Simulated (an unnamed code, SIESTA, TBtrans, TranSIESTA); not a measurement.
# Green-function transport: Au chain with one Pt atom in line (relaxed at zero bias, lead layers held)

Which level of theory is enough for the transmission of Au chain with one Pt atom in line (relaxed at zero bias, lead layers held)? The current runs along the third cell vector; the first and last atoms are layers of the leads.

Main program and level: SIESTA 5.4.2, the unnamed code, TranSIESTA 5.4.2 and TBtrans 5.4.2; PBE, numerical atomic orbitals (DZP), PseudoDojo norm-conserving files converted to PSML; other levels are named step by step, in the first sound run; inputs show where later runs differ.

**1. Set-up**

The cell holds 11 atoms: 10 Au and 1 Pt. Its edges and angles: a = 9.000 Å, b = 9.000 Å, c = 28.353 Å, α = 90.0°, β = 90.0°, γ = 90.0°. Regions: left electrode layer, 3 atoms (3 Au); scattering region, 5 atoms (4 Au and 1 Pt); right electrode layer, 3 atoms (3 Au). Vacuum lies along a and b. The structure's axis is c.

**2. Relaxation with the leads held**

Contact distances set the coupling to the leads, so they are relaxed before any transport step; the lead layers are held so that they stay copies of the electrode cell.

File RELAX.fdf:

```
SystemLabel RELAX
NumberOfAtoms 11
NumberOfSpecies 2
%block ChemicalSpeciesLabel
  1 79 Au
  2 78 Pt
%endblock ChemicalSpeciesLabel
LatticeConstant 1.0 Ang
%block LatticeVectors
  9.000000 0.000000 0.000000
  0.000000 9.000000 0.000000
  0.000000 0.000000 28.353200
%endblock LatticeVectors
AtomicCoordinatesFormat Ang
%block AtomicCoordinatesAndAtomicSpecies
  4.500000 4.500000 1.300000 1
  4.500000 4.500000 3.900000 1
  4.500000 4.500000 6.500000 1
  4.500000 4.500000 9.100000 1
  4.500000 4.500000 11.700000 1
  4.500000 4.500000 14.176600 2
  4.500000 4.500000 16.653200 1
  4.500000 4.500000 19.253200 1
  4.500000 4.500000 21.853200 1
  4.500000 4.500000 24.453200 1
  4.500000 4.500000 27.053200 1
%endblock AtomicCoordinatesAndAtomicSpecies
XC.Functional GGA
XC.Authors PBE
PAO.BasisSize DZP
PAO.EnergyShift 0.01 Ry
PAO.SplitNorm 0.15
Mesh.Cutoff 300 Ry
ElectronicTemperature 800 K
Spin non-polarized
MaxSCFIterations 100
SCF.MustConverge false
SCF.DM.Tolerance 0.0002
SCF.H.Tolerance 0.002 eV
SCF.Mixer.Method Pulay
SCF.Mixer.Weight 0.1
SCF.Mixer.History 10
WriteMullikenPop 1
%block kgrid.MonkhorstPack
  1 0 0 0.0
  0 1 0 0.0
  0 0 4 0.0
%endblock kgrid.MonkhorstPack
MD.TypeOfRun Broyden
MD.Steps 40
MD.MaxForceTol 0.05 eV/Ang
MD.MaxDispl 0.15 Ang
Geometry.Must.Converge false
WriteForces true
WriteMDXmol true
%block Geometry.Constraints
  atom [1 -- 3]
  atom [9 -- 11]
%endblock Geometry.Constraints
```

Launch:

```console
$ OMP_NUM_THREADS=1 mpirun -n 2 siesta RELAX.fdf > relax.out
```

Numbers of over 12 decimals in the logs are rounded to 6 here.

Log:

```text
[set-up: chosen lines alone; mixer, timer, moment and ruler lines and repeats of a warning are left out throughout]
                           *  WELCOME TO SIESTA  *
reinit: Reading from file RELAX.fdf
reinit: System Label: RELAX
Semicore shell(s) with  8 electrons included in the valence for Au
Semicore shell(s) with  8 electrons included in the valence for Pt
%block PAO.Basis                 # Define Basis set
# WARNING: This information might be incomplete!
Au                    5                    # Species label, number of l-shells
 n=5   0   1                         # n, l, Nzeta
   2.437
   1.000
 n=6   0   2                         # n, l, Nzeta
   6.130      4.444
   1.000      1.000
 n=5   1   1                         # n, l, Nzeta
   2.867
   1.000
 n=6   1   1                         # n, l, Nzeta
   6.130
   1.000
 n=5   2   2                         # n, l, Nzeta
   4.668      3.122
   1.000      1.000
Pt                    5                    # Species label, number of l-shells
 n=5   0   1                         # n, l, Nzeta
   2.496
   1.000
 n=6   0   2                         # n, l, Nzeta
   6.393      4.658
   1.000      1.000
 n=5   1   1                         # n, l, Nzeta
   2.949
   1.000
 n=6   1   1                         # n, l, Nzeta
   6.393
   1.000
 n=5   2   2                         # n, l, Nzeta
   4.859      3.270
   1.000      1.000
%endblock PAO.Basis
siesta: System type = chain
initatomlists: Number of atoms, orbitals, and projectors:     11   209   282
redata: Spin configuration                          = none
redata: Mesh Cutoff                                 =   300.0000 Ry
redata: Max. number of SCF Iter                     =      100
Total number of electrons:   208.000000
siesta: k-grid: Number of k-points = 3
  [ 1 -- 3 ]
  [ 9 -- 11 ]
                        Begin Broyden opt. move =      0
Attempting to read DM from file... Failed...
InitMesh: MESH = 96 x 96 x 300 = 2764800
InitMesh: Mesh cutoff (required, used) =   300.000   309.414 Ry
[...]
iscf     Eharris(eV)        E_KS(eV)     FreeEng(eV)     dDmax    Ef(eV) dHmax(eV)
   scf:    1   -43646.674442   -43773.894172   -43774.087688  2.874152 -1.182090 23.406286
   scf:    2   -43830.729210   -43804.840968   -43805.066860  0.489802 -2.326700 15.873973
   scf:    3   -43786.249611   -43813.538248   -43813.881325  1.336028 -4.176644 28.070661
   scf:    4   -43781.274647   -43826.572239   -43826.957164  0.653768 -5.029990 17.337418
   scf:    5   -43838.387571   -43836.725917   -43837.096779  0.406802 -5.129836  1.696975
   scf:    6   -43836.733862   -43836.905542   -43837.300867  0.083487 -5.079057  1.357579
   scf:    7   -43836.430744   -43836.815921   -43837.211885  0.085877 -5.094214  1.761993
   scf:    8   -43836.965731   -43836.963672   -43837.351438  0.028725 -5.113721  0.218290
   scf:    9   -43836.939336   -43836.956377   -43837.352893  0.010775 -5.129786  0.265194
   scf:   10   -43836.936287   -43836.954352   -43837.355196  0.024147 -5.133000  0.464671
   scf:   11   -43836.513560   -43836.824228   -43837.226686  0.027701 -5.158203  1.899778
   scf:   12   -43836.929846   -43836.960287   -43837.357624  0.026103 -5.152932  0.215671
[... 42 or more further cycles, with the geometry moves between them ...]
   scf:    5   -43836.684181   -43836.721252   -43837.111973  0.012506 -5.153880  2.139705
   scf:    6   -43836.671519   -43836.936718   -43837.337847  0.043437 -5.165911  1.250204
   scf:    7   -43836.729191   -43836.927740   -43837.330464  0.032419 -5.150340  1.316962
   scf:    8   -43836.997568   -43836.974940   -43837.377654  0.010189 -5.154925  0.417331
   scf:    9   -43836.973306   -43836.974138   -43837.377110  0.000587 -5.154623  0.444177
   scf:   10   -43836.982372   -43836.980733   -43837.382648  0.005764 -5.157019  0.018716
mix: Pulay -- inversion failed, > SVD [rank/size] 5 / 9
   scf:   11   -43836.978731   -43836.979836   -43837.382389  0.001564 -5.156171  0.095358
   scf:   12   -43836.978620   -43836.979937   -43837.382091  0.003002 -5.157680  0.130506
   scf:   13   -43836.980585   -43836.980717   -43837.382630  0.001518 -5.157288  0.030119
   scf:   14   -43836.980712   -43836.980714   -43837.382634  0.000022 -5.157289  0.028687
   scf:   15   -43836.980211   -43836.980500   -43837.382666  0.000542 -5.157215  0.010638
   scf:   16   -43836.980687   -43836.980597   -43837.382672  0.000181 -5.157248  0.000834
SCF Convergence by DM+H criterion
max |DM_out - DM_in|         :     0.0001814269
max |H_out - H_in|      (eV) :     0.0008343544
SCF cycle converged after 16 iterations
[...]
siesta: E_KS(eV) =           -43836.9806
[...]
Max    0.036524    constrained
[...]
outcoor: Relaxed atomic coordinates (Ang):
[...]
siesta: Final energy (eV):
siesta:  Band Struct. =   -7084.624709
siesta:       Kinetic =   12661.056749
siesta:       Hartree =   31066.148610
siesta:         Edftu =       0.000000
siesta:       Eso     =       0.000000
siesta:    Ext. field =       0.000000
siesta:         Exch. =   -7290.163217
siesta:         Corr. =    -439.128274
siesta:     Bulk bias =       0.000000
siesta:   Exch.-corr. =   -7729.291491
siesta:  Ion-electron =  -76337.197277
siesta:       Ion-ion =   -3497.697189
siesta:       Ekinion =       0.000000
siesta: D3 dispersion =       0.000000
siesta:         Total =  -43836.980597
siesta:         Fermi =      -5.157248
siesta: Atomic forces (eV/Ang):
siesta:      1    0.000000   -0.000000    0.042446
siesta:      2   -0.000000   -0.000000   -0.020801
siesta:      3   -0.000000    0.000000   -0.090307
siesta:      4    0.000000   -0.000000    0.036524
siesta:      5   -0.000000    0.000000    0.018288
siesta:      6    0.000000    0.000000   -0.000001
siesta:      7    0.000000    0.000000   -0.018289
siesta:      8   -0.000000   -0.000000   -0.036522
siesta:      9   -0.000000    0.000000    0.090305
siesta:     10    0.000000    0.000000    0.020801
siesta:     11    0.000000    0.000000   -0.042445
siesta: ----------------------------------------
siesta:    Tot    0.000000   -0.000000   -0.000001
[...]
WARNING: BASIS_ENTHALPY and BASIS_HARRIS_ENTHALPY files are deprecated. They will be removed in future releases.
[...]
Mulliken Atomic Populations:
Atom #   charge [q] valence [e]  Species
     1    -0.003627   19.003627  Au
     2     0.004967   18.995033  Au
     3    -0.007616   19.007616  Au
     4     0.004095   18.995905  Au
     5     0.019332   18.980668  Au
     6    -0.034300   18.034300  Pt
     7     0.019332   18.980668  Au
     8     0.004095   18.995905  Au
     9    -0.007616   19.007616  Au
    10     0.004967   18.995033  Au
    11    -0.003627   19.003627  Au
--------------------
 Total    -0.000000
[...]
Job completed
Job completed
```

Relaxation path:

| step | energy less that of the first step (eV) |
| --- | --- |
| 1 | 0.0000 |
| 2 | -0.0115 |
| 3 | -0.0178 |

The atoms that moved most (Å):

| atom | dx | dy | dz | length |
| --- | --- | --- | --- | --- |
| Au7 | 0.000 | 0.000 | 0.042 | 0.042 |
| Au5 | 0.000 | 0.000 | -0.042 | 0.042 |
| Au4 | 0.000 | 0.000 | -0.019 | 0.019 |
| Au8 | 0.000 | 0.000 | 0.019 | 0.019 |

This step gave:

```yaml
free_energy: -43837.3827 eV
fermi_energy: -5.157 eV
orbitals: 209
largest_force_component_on_a_free_atom: 0.03652 eV/Å
geometry_steps: 4
```

The path lists 3 of the run's 4 geometries; the energy of the last one is missing from the table. From the first geometry to the last the energy changes by -0.0194 eV.

**3. The same cell by plane waves**

This step: PBE, plane waves with PAW; transmission by layers (unnamed code).

Plane waves have no basis tied to the atoms, so this run checks the orbital bases from outside. It uses PAW potentials and a periodic cell whose end atoms stand for the leads. Level: PBE, plane waves with PAW; transmission by layers.

File input.yaml:

```yaml
crystal:
  lattice:
    - [9.0, 0.0, 0.0]
    - [0.0, 9.0, 0.0]
    - [0.0, 0.0, 28.3532]
  atoms:
    - { symbol: Au, position: [0.5000000001, 0.5000000001, 0.0458502039] }
    - { symbol: Au, position: [0.5000000001, 0.5000000001, 0.1375506116] }
    - { symbol: Au, position: [0.5000000001, 0.5000000001, 0.2292510193] }
    - { symbol: Au, position: [0.5000000001, 0.5000000001, 0.3202962856] }
    - { symbol: Au, position: [0.5000000001, 0.5000000001, 0.4111725319] }
    - { symbol: Pt, position: [0.5000000001, 0.5000000001, 0.5000000011] }
    - { symbol: Au, position: [0.5000000001, 0.5000000001, 0.5888274683] }
    - { symbol: Au, position: [0.5000000001, 0.5000000001, 0.6797037097] }
    - { symbol: Au, position: [0.5000000001, 0.5000000001, 0.7707489809] }
    - { symbol: Au, position: [0.5000000001, 0.5000000001, 0.8624493886] }
    - { symbol: Au, position: [0.5000000001, 0.5000000001, 0.9541497963] }
kpoints:
  mp_grid: { grid: [1, 1, 3] }
hamiltonian:
  xc: pbe
scf:
  occupations: { method: fermi_dirac, width: 0.05 }
output:
  transmission:
    leads: [[0, 1]]
    e_range: [-2.0, 2.0]
    de: 0.05
    kmesh: [1, 1]
    reduced_basis: true
  write_potential: true
  write_density: true
  volumetric_format: npy
```

Launch:

```console
$ dft run input.yaml --threads 2 --pin off --max-ram 4096MiB --backend cpu --events-out ev --progress --plain --runs-dir out
```

Log:

```text
Engine: dft, aarch64-unknown-linux-gnu
Pseudopotentials: kind: paw
Pseudopotential: Au, paw, valence charge 19, recommended cutoff 420 eV (normal), Au.paw
Pseudopotential: Pt, paw, valence charge 18, recommended cutoff 420 eV (normal), Pt.paw
Functional definition: PBE
  parameter kappa = 0.804
  parameter beta = 0.066725
  exchange = pbe_x(kappa = kappa, mu = beta*pi^2/3)
  correlation = pbe_c(beta = beta)
Crystal: 11 atoms, lattice volume = 2296.609 Å³
Basis set: ecut = 420 eV, 44771 PW (Γ)
Bands: 125, of which v1, the nominal top of the filled ones, is band 104 counted from 1 (103 counted from 0)
Symmetry: 16 space group operations
Space group: P4/mmm (ITA 123), of the structure as read, at distance tolerance 1.3e-4 Å
k-points: 2 of 3
Non-local potential: Au, projectors of the file, l = 0: 3, l = 1: 2, l = 2: 2, l = 3: 1
Non-local potential: Pt, projectors of the file, l = 0: 3, l = 1: 2, l = 2: 2, l = 3: 1
PAW form: soft (Blöchl's): semilocal exchange-correlation on the pseudo side does not see the compensation charge
PAW one-centre angular grid: Au, 590 points (default); XC on 64 Gauss nodes
PAW one-centre angular grid: Pt, 590 points (default); XC on 64 Gauss nodes
Initial density: superposition of atomic densities (neutral atoms: chi_scale 0, normalization atom), corrected by the library's trained network
Initial wavefunctions: pseudopotential atomic-orbital guess
Functional: x = pbe(κ = 0.804, μ = 0.219515), c = pbe(β = 0.066725)
SCF iter   1: F=—  HF=-143998.257363 eV  |F-HF|=—  |Δ(HF+E_count)|=         —  Δρ=5.62e-3  dr2=2.87e0  ethr=1.77e-3  ⟨swp⟩=6.5  Hψ=883  notcnv=0  defer=10
preconditioner: auto → LDOS  [metal: Δε(μ)=0.009 eV  Ē_g=5.960 eV  σ=0.050 eV  W_gap=0.04  n_scr=244 (ndim 8)  ℏωp=8.5 eV  f_vac=0.788  D(μ)=28.38/eV (n_scr^D=120)  β→1.0]
SCF iter   2: F=—  HF=-143998.221374 eV  |F-HF|=—  |Δ(HF+E_count)|=   3.60e-2  Δρ=5.72e-3  dr2=3.31e0  ethr=1.38e-3  ⟨swp⟩=3.0  Hψ=315  notcnv=0  defer=21
SCF iter   3: F=—  HF=-143998.175645 eV  |F-HF|=—  |Δ(HF+E_count)|=   4.57e-2  Δρ=2.05e-3  dr2=5.65e-1  ethr=1.38e-3  ⟨swp⟩=1.0  Hψ=229  notcnv=0  defer=21
SCF iter   4: F=—  HF=-143998.173610 eV  |F-HF|=—  |Δ(HF+E_count)|=   2.04e-3  Δρ=1.73e-3  dr2=2.72e-1  ethr=2.72e-4  ⟨swp⟩=2.0  Hψ=263  notcnv=0  defer=21
SCF iter   5: F=—  HF=-143998.171430 eV  |F-HF|=—  |Δ(HF+E_count)|=   2.18e-3  Δρ=7.86e-4  dr2=5.88e-2  ethr=1.31e-4  ⟨swp⟩=1.0  Hψ=229  notcnv=0  defer=21
SCF iter   6: F=—  HF=-143998.172742 eV  |F-HF|=—  |Δ(HF+E_count)|=   1.31e-3  Δρ=3.65e-4  dr2=8.18e-3  ethr=2.83e-5  ⟨swp⟩=1.0  Hψ=229  notcnv=0  defer=21
SCF iter   7: F=—  HF=-143998.172764 eV  |F-HF|=—  |Δ(HF+E_count)|=   2.22e-5  Δρ=2.82e-4  dr2=4.61e-3  ethr=3.93e-6  ⟨swp⟩=1.0  Hψ=257  notcnv=0  defer=21
SCF iter   8: F=—  HF=-143998.172725 eV  |F-HF|=—  |Δ(HF+E_count)|=   3.87e-5  Δρ=2.51e-4  dr2=4.16e-3  ethr=2.22e-6  ⟨swp⟩=1.0  Hψ=225  notcnv=0  defer=21
SCF iter   9: F=—  HF=-143998.172645 eV  |F-HF|=—  |Δ(HF+E_count)|=   8.00e-5  Δρ=1.47e-4  dr2=1.74e-3  ethr=2.00e-6  ⟨swp⟩=1.0  Hψ=225  notcnv=0  defer=21
SCF iter  10: F=—  HF=-143998.172667 eV  |F-HF|=—  |Δ(HF+E_count)|=   2.16e-5  Δρ=6.67e-5  dr2=3.56e-4  ethr=8.34e-7  ⟨swp⟩=1.0  Hψ=225  notcnv=0  defer=21
SCF iter  11: F=—  HF=-143998.172713 eV  |F-HF|=—  |Δ(HF+E_count)|=   4.59e-5  Δρ=3.63e-5  dr2=7.01e-5  ethr=1.71e-7  ⟨swp⟩=1.0  Hψ=225  notcnv=0  defer=21
SCF iter  12: F=—  HF=-143998.173752 eV  |F-HF|=—  |Δ(HF+E_count)|=   1.04e-3  Δρ=2.72e-5  dr2=3.47e-5  ethr=3.37e-8  ⟨swp⟩=1.0  Hψ=225  notcnv=0  defer=21
SCF iter  13: F=—  HF=-143998.173755 eV  |F-HF|=—  |Δ(HF+E_count)|=   3.37e-6  Δρ=1.78e-5  dr2=1.41e-5  ethr=1.67e-8  ⟨swp⟩=2.0  Hψ=318  notcnv=0  defer=21
SCF iter  14: F=—  HF=-143998.173756 eV  |F-HF|=—  |Δ(HF+E_count)|=   5.78e-7  Δρ=8.30e-6  dr2=3.39e-6  ethr=6.78e-9  ⟨swp⟩=2.0  Hψ=336  notcnv=0  defer=21
SCF iter  15: F=—  HF=-143998.173756 eV  |F-HF|=—  |Δ(HF+E_count)|=   1.19e-7  Δρ=3.96e-6  dr2=6.20e-7  ethr=1.63e-9  ⟨swp⟩=2.0  Hψ=347  notcnv=0  defer=21
SCF iter  16: F=—  HF=-143998.173756 eV  |F-HF|=—  |Δ(HF+E_count)|=   1.37e-7  Δρ=2.30e-6  dr2=2.67e-7  ethr=2.98e-10  ⟨swp⟩=2.0  Hψ=281  notcnv=0  defer=21
SCF iter  17: F=—  HF=-143998.173756 eV  |F-HF|=—  |Δ(HF+E_count)|=   5.99e-8  Δρ=1.57e-6  dr2=1.29e-7  ethr=1.29e-10  ⟨swp⟩=1.5  Hψ=226  notcnv=0  defer=21
SCF iter  18: F=-143998.173756 eV  HF=-143998.173756 eV  |F-HF|=1.66e-8  |Δ(HF+E_count)|=   5.62e-9  Δρ=7.94e-7  dr2=3.22e-8  ethr=4.81e-11  ⟨swp⟩=18.0  Hψ=795  notcnv=0
SCF 1 converged in 18 iterations: F = -143998.173756 eV  dr2 = 3.22e-8
  greatest PAW one-centre occupation: 1.000 electrons in one spin orbital (limit 2), on the Au atom at site 6 (counted from 0), in its partial waves of l = 0
transmission: 36 of 216 steps passed
transmission: 72 of 216 steps passed
[...]
transmission: 216 of 216 steps passed
WARN: The output density's exchange-correlation potential varies sharply where the density is thin. Do not read a vacuum level from v_tot or v_xc, or from such a field of the output density. On a cell that repeats whose density bears no net charge and no dipole along the vacuum's axis use v_es (v_loc + v_h of the components); under efield.dipole_correction with no amplitude use v_es + v_field, which holds any externa [...]
SCF converged after 18 iterations
Free energy (F): -143998.173756 eV
Harris-Foulkes:  -143998.173756 eV  (|F-HF|=1.66e-8)
Internal energy: -143997.939686 eV  (E = F + TS)
E sigma→0 (E₀):  -143998.056721 eV
Entropy (-TS):   -0.234070 eV (-21.279 meV/atom)
Fermi energy:    -4.288870 eV
--- Per-component energies (eV) ---
  E_band       = -6911.726168
  E_kinetic    = 6692.211010
  E_local      = -69830.997611  (includes V_loc(G=0)·N_el)
  E_nonlocal   = 951.994915
  E_hartree    = 31112.319261
  E_xc         = -2518.567135
  E_vxc        = -3020.050357  (∫ρ·V_xc dr)
  E_paw        = -106533.651473  (= ΣΔE_a)
  E_vpaw       = -3929.539637  (= ΣTr[D̂ρ^β])
  E_aug_tail   = 0.014606  (compensation charges beyond the density's cutoff)
  E_ewald      = -3871.263260
  E_smearing   = -0.234070  (= −TS)
  E_closure    = -0.000000  (closes the sum)
  Σ components = -143998.173756   (vs F -143998.173756, Δ=0.00e0)
--- Band table (eV) ---
  k-point 0: bands = [... 100 lower, -4.5262, -4.4548, -4.3883, -4.2806, -4.2806, -4.2637, -2.8408, -2.7932, ... 17 higher]
  k-point 1: bands = [... 100 lower, -4.4706, -4.4706, -4.3675, -4.3067, -4.3067, -3.9899, -3.4795, -2.0418, ... 17 higher]
--- Transmission ---
  basis      : 717 plane waves across, 36 finite elements along
  points     : 1, standing for a mesh of 1 x 1
  energies   : 81 from -2.000000 to 2.000000 eV about the Fermi level, 0.050000 eV apart; the leads are filled to 0.000000 eV, and channels, transmission and decay are at 0.000000 eV
  crystal 0  : Au1, at the sites [0, 1], period 2.6000 Å, over 15.60 Å; its Hamiltonian steps by up to 47.9 meV: too much for a lead, lay more layers or, if its atoms are ordered, name the step of that order
    offset         : up to 0.0000 Å between an atom of the period and one for which it stands
    channels       : 1.000000e0 a spin
    conductance    : none, the energies end too early or step too widely for 300 K: set another output.transmission.e_range or a lower de, or, where they end at an eighth of basis.ecutwfc, a higher one
  junction   : crystal 0 to crystal 0, 0.70 to 26.45 Å
    transmission   : 7.778569e-1 a spin
    error estimate : 4.889024e-5 a spin from the reduction of the transverse basis, at the most 1.068695e-3 at -0.900000 eV
    conductance    : none, the energies end too early or step too widely for 300 K: set another output.transmission.e_range or a lower de, or, where they end at an eighth of basis.ecutwfc, a higher one
```

Wall time 1.9 min (2 threads); peak memory 2.8 GiB.

This step gave:

```
free energy                     : -143998.1738 eV
transmission at the Fermi level : 0.7779
```

One spin. Table of transmission by energy, zero at the Fermi level:

| energy (eV) | transmission |
| --- | --- |
| -2.00 | 1.97 |
| -1.90 | 1.95 |
| -1.80 | 1.90 |
| -1.70 | 1.82 |
| -1.55 | 1.69 |
| -1.45 | 1.63 |
| -1.35 | 1.70 |
| -1.25 | 1.15 |
| -1.20 | 1.22 |
| -1.15 | 1.20 |
| -1.05 | 1.41 |
| -0.95 | 2.06 |
| -0.90 | 2.06 |
| -0.80 | 2.01 |
| -0.70 | 1.97 |
| -0.60 | 1.90 |
| -0.50 | 1.81 |
| -0.40 | 1.70 |
| -0.25 | 1.58 |
| -0.15 | 1.51 |
| -0.05 | 1.01 |
| 0.00 | 0.778 |
| 0.05 | 0.878 |
| 0.15 | 0.937 |
| 0.25 | 0.957 |
| 0.40 | 0.972 |
| 0.50 | 0.978 |
| 0.60 | 0.982 |
| 0.70 | 0.986 |
| 0.80 | 0.988 |
| 0.90 | 0.990 |
| 1.05 | 0.992 |
| 1.15 | 0.993 |
| 1.25 | 0.994 |
| 1.35 | 0.995 |
| 1.45 | 0.995 |
| 1.55 | 0.996 |
| 1.70 | 0.996 |
| 1.80 | 0.996 |
| 1.90 | 0.996 |
| 2.00 | 0.996 |

One spin. Table of open channels of the lead by energy, zero at the Fermi level:

| energy (eV) | open channels of the lead |
| --- | --- |
| -2.000 | 3 |
| -1.800 | 3 |
| -1.600 | 3 |
| -1.400 | 3 |
| -1.200 | 5 |
| -1.000 | 6 |
| -0.800 | 4 |
| -0.600 | 4 |
| -0.400 | 4 |
| -0.200 | 4 |
| 0.000 | 1 |
| 0.200 | 1 |
| 0.400 | 1 |
| 0.600 | 1 |
| 0.800 | 1 |
| 1.000 | 1 |
| 1.200 | 1 |
| 1.400 | 1 |
| 1.600 | 1 |
| 1.800 | 1 |
| 2.000 | 1 |

The transmission at the Fermi level is 0.778.

At the Fermi level the transmission is 0.778.

[end of part 1 of 4]

[Logs are printed without paths, hosts, clocks, repeated set-up lines and the standing remarks that a program may print on its own settings, such as how far it seeks lower states.]

[Hosts, paths, dates, database ids (printed as entryN), source tags and the programs' standing remarks are cut or masked in the printed files.]

[The hand estimate by Mott's formula is printed only where it lies within 25 % of the full integral.]
